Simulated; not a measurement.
System: Ir(111).

The structure is that after relaxation.

The cell holds 4 atoms: 4 Ir. Cell: a = 2.715 Å, b = 2.715 Å, c = 24.651 Å, α = 90.0°, β = 90.0°, γ = 60.0°. Vacuum lies along c.

```xyz
4
Lattice="2.7153 0.0000 0.0000 1.3576 2.3515 0.0000 0.0000 0.0000 24.6511" Properties=species:S:1:pos:R:3
Ir    0.0000    0.0000    9.0000
Ir    1.3576    0.7838   11.2170
Ir    2.7153    1.5677   13.4316
Ir    0.0000    0.0000   15.6368
```

Method: plane-wave DFT, PBE, built-in PAW. Run with cutoff 420 eV, 13×13×1 k-mesh, smearing width 0.1 eV, metal Ir, face 111, adsorbate K, site bridge, 4 layers, coverage 0. Values taken over the cell's volume include its vacuum.

Running mean over 2.217 Å of the planar mean; the ramp of the sawtooth is left out.

**Question.** What does the calculation give for the electron's electrostatic potential energy less the Fermi level against z?

In the vacuum the potential turns flat, and its height over the Fermi level, 5.50 eV, is the work function of the face beside that plateau.

Electron's electrostatic potential energy less the Fermi level against z:

```
z (Å)  electron's electrostatic potential energy less the Fermi level (eV)
  3.5                                                                 5.50
  4.0                                                                 5.50
  4.5                                                                 5.50
  5.0                                                                 5.50
  5.5                                                                 5.48
  6.0                                                                 5.43
  6.5                                                                 5.20
  7.0                                                                 4.28
  7.5                                                                0.804
  8.0                                                                -5.47
  8.5                                                                -10.8
  9.0                                                                -12.7
  9.5                                                                -13.1
 10.0                                                                -13.3
 10.5                                                                -13.4
 11.0                                                                -13.5
 11.5                                                                -13.6
 12.0                                                                -13.6
 12.5                                                                -13.6
 13.0                                                                -13.6
 13.5                                                                -13.6
 14.0                                                                -13.6
 14.5                                                                -13.5
 15.0                                                                -13.3
 15.5                                                                -12.9
 16.0                                                                -11.7
 16.5                                                                -7.22
 17.0                                                               -0.758
 17.5                                                                 3.68
 18.0                                                                 5.05
 18.5                                                                 5.38
 19.0                                                                 5.47
 19.5                                                                 5.49
 20.0                                                                 5.49
 20.5                                                                 5.49
 21.0                                                                 5.50
 21.5                                                                 5.50
```

Measured cost of this study's runs, whether or not they are used above, all on 4 threads of Arm Neoverse V2, shared host:

| run | level | formula | atoms | k-mesh | cutoff | wall time |
| --- | --- | --- | --- | --- | --- | --- |
| relaxation of atoms | PBE | Ir | 4 | 13×13×1 | 420 eV | 8.6 s |
| relaxation of atoms and DOS | PBE | KIr16 | 17 | 7×7×1 | 420 eV | 12 min |
| SCF | PBE | KIr16 | 17 | 7×7×1 | 925.2 eV | 7.3 min |
| SCF | revPBE | KIr16 | 17 | 7×7×1 | 420 eV | 1.9 min |
| SCF | PBEsol | KIr16 | 17 | 7×7×1 | 420 eV | 2 min |
| SCF | PBE | KIr16 | 17 | 7×7×1 | 420 eV | 2 min |
| relaxation of atoms and DOS (altered settings) | PBE | KIr16 | 17 | 7×7×1 | 420 eV | 16 min |
| relaxation of atoms (altered settings) | PBE | Ir | 4 | 13×13×1 | 420 eV | 11 s |

[Logs are printed without paths, hosts, clocks, repeated set-up lines and the standing remarks that a program may print on its own settings, such as how far it seeks lower states.]

[Hosts, paths, dates, database ids (printed as entryN), source tags and the programs' standing remarks are cut or masked in the printed files.]

[Maps of the electrostatic potential energy from the program leave out the sawtooth potential of an applied field or a dipole correction, so their vacuum need not be flat; planar profiles and work functions include it.]
